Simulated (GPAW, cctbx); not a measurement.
## Reading charge transfer from structure factors

NiBi, P6_3/mmc (no. 194), a = 4.1918 Å, b = 4.1918 Å, c = 5.2195 Å, α = 90.00°, β = 90.00°, γ = 120.00°.

| atom | mult. | x | y | z |
| --- | --- | --- | --- | --- |
| Bi1 | 2 | 1/3 | 2/3 | 1/4 |
| Ni1 | 2 | 0 | 0 | 0 |

The structure was built from the NiAs structure type, with a starting volume within about 10 % of a database entry's, and then relaxed; it need not be the stable form.

Absolute values of the static structure factors of the conventional cell from DFT (PBE, GPAW) against free spherical atoms, in electrons:

| hkl | d (Å) | free atoms | crystal |
| --- | --- | --- | --- |
| 100 | 3.630 | 26.49 | 25.91 |
| 101 | 2.980 | 126.16 | 126.14 |
| 002 | 2.610 | 96.97 | 96.59 |
| 102 | 2.119 | 108.83 | 108.94 |
| 110 | 2.096 | 175.53 | 175.53 |
| 200 | 1.815 | 25.43 | 25.44 |
| 201 | 1.714 | 109.17 | 109.12 |
| 112 | 1.634 | 87.17 | 87.15 |
| 103 | 1.569 | 105.76 | 105.78 |
| 202 | 1.490 | 94.76 | 94.90 |

**Question.** Which way does charge move, and which reflections show it best?

Project each element's phase sum on the total phase. |F| rises if density moves to atoms that scatter in phase and falls if it moves to atoms that scatter against it; the rule is for low angles, since changes of shape take over beyond. Where all elements are in phase the terms compete, and the compactness of the donor's and the acceptor's density matters too.

| hkl | Bi in phase | Ni in phase | change (e) | (%) |
| --- | --- | --- | --- | --- |
| 100 | +1.0 | -2.0 | -0.58 | -2.2 |
| 101 | +1.7 | 0.0 | -0.02 | 0.0 |
| 002 | +2.0 | -2.0 | -0.38 | -0.4 |
| 102 | +1.0 | +2.0 | +0.10 | +0.1 |
| 110 | +2.0 | +2.0 | +0.01 | 0.0 |
| 200 | +1.0 | -2.0 | +0.01 | 0.0 |
| 201 | +1.7 | 0.0 | -0.05 | 0.0 |
| 112 | +2.0 | -2.0 | -0.03 | 0.0 |

Low-angle reflections that set elements apart and change by more than 0.05 e: 100, 002 and 201 (101 and 200 hardly move and tell little). The signs fit a gain of density on Ni and a loss on Bi. The best witness is 100, -2.2 %, where Ni enters with -2.0. The real-space density agrees: Voronoi charges Bi +0.27, Ni -0.27 e. The shortest bond, Ni–Ni, has Δρ = +0.03 e/Å³ at its midpoint.

Wall times of the underlying runs (NiBi), on shared hosts:

| program | run | level | atoms | k-mesh | cutoff | hardware | wall time |
| --- | --- | --- | --- | --- | --- | --- | --- |
| GPAW | relaxation | PBE, spin-polarised | 4 | 6×6×3 | 570 eV | 4 MPI ranks of Arm Neoverse N1 | 4.6 min |
| GPAW | SCF and density | PBE, spin-polarised | 4 | 7×7×5 | 450 eV | 4 MPI ranks of Arm Neoverse N1 | 81 s |
| cctbx | structure factors | – | – | – | – | 1 thread of Arm Neoverse N1 | 0.52 s |

Each time is that of one step. Some steps read the files of earlier runs, which need not all be listed here.
